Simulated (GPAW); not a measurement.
# 1 ML Fe on Pt(001), 1 substrate layers: a ladder in all numerical settings together

Two starts of 1 ML Fe on Pt(001), 1 substrate layers are run at each rung of all numerical settings together. Which rung is enough?

Program: GPAW 26.7.0. Level of theory: revPBE; plane waves with GPAW's PAW setups, scalar-relativistic. Results are calculated unless marked as measured.

Most raw output is cut from this account.

### 1. The starting structure

The cell holds 2 atoms: 1 Pt and 1 Fe. Cell: a = 2.773 Å, b = 2.773 Å, c = 15.777 Å, α = 90.0°, β = 90.0°, γ = 90.0°. pseudomorphic film on the substrate's lattice, hard-sphere layer spacings, unrelaxed, 14 A of vacuum. Vacuum lies along c.

### 2. Rung 1 (280 eV, mesh 4×4×1), start ferro +

Several settings change at once from rung to rung, from a quick look to a careful run; the headings and inputs name them.

The input, order1.py:

```python
import json
import numpy as np
from ase import Atoms
from ase.parallel import paropen, parprint
from gpaw import GPAW

atoms = Atoms(['Pt', 'Fe'],
    cell=[[2.773131, 0.0, 0.0],
         [0.0, 2.773131, 0.0],
         [0.0, 0.0, 15.777409]],
    scaled_positions=[[0.0, 0.0, 0.443672],
         [0.5, 0.5, 0.556328]],
    pbc=True,
    magmoms=[0.0, 2.8])
atoms.calc = GPAW(mode={'name': 'pw', 'ecut': 280},
    xc='revPBE',
    kpts={'size': (4, 4, 1), 'gamma': True},
    occupations={'name': 'fermi-dirac', 'width': 0.2},
    convergence={'density': 1e-05, 'energy': 1e-05},
    maxiter=200,
    eigensolver='davidson',
    symmetry={'tolerance': 1e-4},
    txt='order1.txt')
e = atoms.get_potential_energy(force_consistent=True)
res = {'free_energy': e, 'energy_sigma0': atoms.get_potential_energy(), 'fermi_energy': atoms.calc.get_fermi_level()}
res['moments'] = atoms.get_magnetic_moments().tolist()
res['total'] = atoms.get_magnetic_moment()
parprint('site moments (muB):', np.round(res['moments'], 3))
parprint(f"total moment: {res['total']:.3f} muB")
parprint(f'free energy: {e:.6f} eV')
atoms.calc.write('order1.gpw')
with paropen('results.json', 'w') as f:
    json.dump(res, f)
```

On the command line:

```sh
> OMP_NUM_THREADS=1 mpirun -n 2 gpaw python order1.py > order1.log
```

It took 6.7 s on 2 MPI ranks of Arm Neoverse V2, shared host; peak memory 0.34 GiB.

Numbers from this step:

* magnetization: 3.551 μB
* final state: ferromagnetic
* largest moment: 3.024 μB

After 20 cycles the largest moment stands at 3.02 μB.

### 3. Rung 1 (280 eV, mesh 4×2×1), start antiferro q=(0,1/2,0) +-

The second start gives the energy difference between the two end states, the quantity that is followed up the ladder. Its q is in fractions of the reciprocal vectors of the first run's cell.

order2.py is the script of step 2 with these lines changed:

```diff
@@ -6,13 +6,15 @@
 
-atoms = Atoms(['Pt', 'Fe'],
+atoms = Atoms(['Pt', 'Pt', 'Fe', 'Fe'],
     cell=[[2.773131, 0.0, 0.0],
-         [0.0, 2.773131, 0.0],
+         [0.0, 5.546262, 0.0],
          [0.0, 0.0, 15.777409]],
     scaled_positions=[[0.0, 0.0, 0.443672],
-         [0.5, 0.5, 0.556328]],
+         [0.0, 0.5, 0.443672],
+         [0.5, 0.25, 0.556328],
+         [0.5, 0.75, 0.556328]],
     pbc=True,
-    magmoms=[0.0, 2.8])
+    magmoms=[0.0, 0.0, 2.8, -2.8])
 atoms.calc = GPAW(mode={'name': 'pw', 'ecut': 280},
     xc='revPBE',
-    kpts={'size': (4, 4, 1), 'gamma': True},
+    kpts={'size': (4, 2, 1), 'gamma': True},
     occupations={'name': 'fermi-dirac', 'width': 0.2},
@@ -22,3 +24,3 @@
     symmetry={'tolerance': 1e-4},
-    txt='order1.txt')
+    txt='order2.txt')
 e = atoms.get_potential_energy(force_consistent=True)
@@ -30,3 +32,3 @@
 parprint(f'free energy: {e:.6f} eV')
-atoms.calc.write('order1.gpw')
+atoms.calc.write('order2.gpw')
 with paropen('results.json', 'w') as f:
```

On the command line:

```sh
> OMP_NUM_THREADS=1 mpirun -n 2 gpaw python order2.py > order2.log
```

Elapsed: 20 s, on 2 MPI ranks; peak memory 0.41 GiB; 40 s of CPU time.

Spin moment in the augmentation sphere by atom:

```
atom  spin moment in the augmentation sphere (μB)
 Pt1                                         0.00
 Pt2                                         0.00
 Fe3                                         2.99
 Fe4                                        -2.99
```

Numbers from this step:

```yaml
magnetization: 0 μB
final_state: antiferromagnetic
```

This start lies +60.5 meV a seeded atom from the first; its largest moment is 2.99 μB.

### 4. Rung 2 (380 eV, mesh 6×6×1), start ferro +

order1.py is the script of step 2 with these lines changed:

```diff
@@ -14,6 +14,6 @@
     magmoms=[0.0, 2.8])
-atoms.calc = GPAW(mode={'name': 'pw', 'ecut': 280},
+atoms.calc = GPAW(mode={'name': 'pw', 'ecut': 380},
     xc='revPBE',
-    kpts={'size': (4, 4, 1), 'gamma': True},
-    occupations={'name': 'fermi-dirac', 'width': 0.2},
+    kpts={'size': (6, 6, 1), 'gamma': True},
+    occupations={'name': 'fermi-dirac', 'width': 0.15},
     convergence={'density': 1e-05, 'energy': 1e-05},
```

On the command line:

```sh
> OMP_NUM_THREADS=1 mpirun -n 2 gpaw python order1.py > order1.log
```

It took 10 s on 2 MPI ranks; peak memory 0.38 GiB; 20 s of CPU time.

Numbers from this step:

```
magnetization  : 3.664 μB
final state    : ferromagnetic
largest moment : 3.098 μB
```

The largest moment moves by +0.07 μB from rung 1, at 1.5 times its CPU time.

### 5. Rung 2 (380 eV, mesh 6×3×1), start antiferro q=(0,1/2,0) +-

order2.py is the script of step 3 with these lines changed:

```diff
@@ -16,6 +16,6 @@
     magmoms=[0.0, 0.0, 2.8, -2.8])
-atoms.calc = GPAW(mode={'name': 'pw', 'ecut': 280},
+atoms.calc = GPAW(mode={'name': 'pw', 'ecut': 380},
     xc='revPBE',
-    kpts={'size': (4, 2, 1), 'gamma': True},
-    occupations={'name': 'fermi-dirac', 'width': 0.2},
+    kpts={'size': (6, 3, 1), 'gamma': True},
+    occupations={'name': 'fermi-dirac', 'width': 0.15},
     convergence={'density': 1e-05, 'energy': 1e-05},
```

On the command line:

```sh
> OMP_NUM_THREADS=1 mpirun -n 2 gpaw python order2.py > order2.log
```

The job ended after 31 s (2 MPI ranks; peak memory 0.48 GiB; 63 s of CPU time).

Numbers from this step:

```yaml
magnetization: 0 μB
final_state: antiferromagnetic
largest_moment: 3.055 μB
```

This start lies +86.3 meV a seeded atom from the first, a change of +25.8 meV since rung 1; its largest moment is 3.06 μB.

### 6. Rung 3 (500 eV, mesh 8×8×1), start ferro +

order1.py is the script of step 4 with these lines changed:

```diff
@@ -14,6 +14,6 @@
     magmoms=[0.0, 2.8])
-atoms.calc = GPAW(mode={'name': 'pw', 'ecut': 380},
+atoms.calc = GPAW(mode={'name': 'pw', 'ecut': 500},
     xc='revPBE',
-    kpts={'size': (6, 6, 1), 'gamma': True},
-    occupations={'name': 'fermi-dirac', 'width': 0.15},
+    kpts={'size': (8, 8, 1), 'gamma': True},
+    occupations={'name': 'fermi-dirac', 'width': 0.1},
     convergence={'density': 1e-05, 'energy': 1e-05},
```

On the command line:

```sh
> OMP_NUM_THREADS=1 mpirun -n 2 gpaw python order1.py > order1.log
```

Elapsed: 18 s, on 2 MPI ranks; peak memory 0.44 GiB.

Read from the output:

```yaml
magnetization: 3.606 μB
final_state: ferromagnetic
largest_moment: 3.091 μB
```

The largest moment moves by -0.01 μB from rung 2, at 1.7 times its CPU time.

### 7. Rung 3 (500 eV, mesh 8×4×1), start antiferro q=(0,1/2,0) +-

order2.py is the script of step 5 with these lines changed:

```diff
@@ -16,6 +16,6 @@
     magmoms=[0.0, 0.0, 2.8, -2.8])
-atoms.calc = GPAW(mode={'name': 'pw', 'ecut': 380},
+atoms.calc = GPAW(mode={'name': 'pw', 'ecut': 500},
     xc='revPBE',
-    kpts={'size': (6, 3, 1), 'gamma': True},
-    occupations={'name': 'fermi-dirac', 'width': 0.15},
+    kpts={'size': (8, 4, 1), 'gamma': True},
+    occupations={'name': 'fermi-dirac', 'width': 0.1},
     convergence={'density': 1e-05, 'energy': 1e-05},
```

On the command line:

```sh
> OMP_NUM_THREADS=1 mpirun -n 2 gpaw python order2.py > order2.log
```

Wall time 77 s (2 MPI ranks); peak memory 0.62 GiB; 2.6 min of CPU time.

Numbers from this step:

| Quantity | Value |
| --- | --- |
| magnetization | 0 μB |
| final state | antiferromagnetic |
| largest moment | 3.039 μB |

This start lies +75.5 meV a seeded atom from the first, a change of -10.8 meV since rung 2; its largest moment is 3.04 μB.

### 8. Rung 4 (700 eV, mesh 12×12×1), start ferro +

order1.py is the script of step 6 with these lines changed:

```diff
@@ -14,6 +14,6 @@
     magmoms=[0.0, 2.8])
-atoms.calc = GPAW(mode={'name': 'pw', 'ecut': 500},
+atoms.calc = GPAW(mode={'name': 'pw', 'ecut': 700},
     xc='revPBE',
-    kpts={'size': (8, 8, 1), 'gamma': True},
-    occupations={'name': 'fermi-dirac', 'width': 0.1},
+    kpts={'size': (12, 12, 1), 'gamma': True},
+    occupations={'name': 'fermi-dirac', 'width': 0.05},
     convergence={'density': 1e-05, 'energy': 1e-05},
```

On the command line:

```sh
> OMP_NUM_THREADS=1 mpirun -n 2 gpaw python order1.py > order1.log
```

Run time: 63 s. Hardware: 2 MPI ranks; peak memory 0.54 GiB; 2.1 min of CPU time.

Numbers from this step:

| Property | Result |
| --- | --- |
| magnetization | 3.545 μB |
| final state | ferromagnetic |
| largest moment | 3.081 μB |

The largest moment moves by -0.01 μB from rung 3, at 3.6 times its CPU time.

### 9. Rung 4 (700 eV, mesh 12×6×1), start antiferro q=(0,1/2,0) +-

order2.py is the script of step 7 with these lines changed:

```diff
@@ -16,6 +16,6 @@
     magmoms=[0.0, 0.0, 2.8, -2.8])
-atoms.calc = GPAW(mode={'name': 'pw', 'ecut': 500},
+atoms.calc = GPAW(mode={'name': 'pw', 'ecut': 700},
     xc='revPBE',
-    kpts={'size': (8, 4, 1), 'gamma': True},
-    occupations={'name': 'fermi-dirac', 'width': 0.1},
+    kpts={'size': (12, 6, 1), 'gamma': True},
+    occupations={'name': 'fermi-dirac', 'width': 0.05},
     convergence={'density': 1e-05, 'energy': 1e-05},
```

On the command line:

```sh
> OMP_NUM_THREADS=1 mpirun -n 2 gpaw python order2.py > order2.log
```

Run time: 4.7 min. Hardware: 2 MPI ranks; peak memory 1 GiB; 9.4 min of CPU time.

Numbers from this step:

```
magnetization  : 0 μB
final state    : antiferromagnetic
largest moment : 3.050 μB
```

This start lies +88.7 meV a seeded atom from the first, a change of +13.2 meV since rung 3; its largest moment is 3.05 μB.

### 10. Side by side

Ladder, by row:

```
rung  cutoff (eV)     mesh  smearing (eV)  state from the first start  state from the second start  second less first (meV a seeded atom)  moment, first (μB)  moment, second (μB)  CPU time (s)
   1          280    4x4x1            0.2               ferromagnetic            antiferromagnetic                                  60.46               3.024                2.985         53.31
   2          380    6x6x1           0.15               ferromagnetic            antiferromagnetic                                   86.3               3.098                3.055         82.94
   3          500    8x8x1            0.1               ferromagnetic            antiferromagnetic                                  75.52               3.091                3.039         189.1
   4          700  12x12x1           0.05               ferromagnetic            antiferromagnetic                                  88.75               3.081                 3.05           689
```

### 11. Summary of results

```yaml
range_of_the_moment_in_the_table_first_start: 3.02 to 3.10 μB
range_of_cpu_time: 53 s to 11 min
range_of_the_energy_difference: 60.5 to 88.7 meV a seeded atom
```

Only the last rung can serve as the reference, and the rung before it is still 13 meV away, so convergence is not shown. The first start ends lower on every rung of the table; whether functional and cell give the true order is another question.

[Logs and program files are shortened in this print: banners, set-up blocks, solver, clock and traceback lines can be left out without a mark of their own.]

[Logs are printed without paths, hosts, clocks, repeated set-up lines and the standing remarks that a program may print on its own settings, such as how far it seeks lower states.]

[Hosts, paths, dates, database ids (printed as entryN), source tags and the programs' standing remarks are cut or masked in the printed files.]

[Where a cell is said to come from a database of computed structures, the database is the Materials Project.]
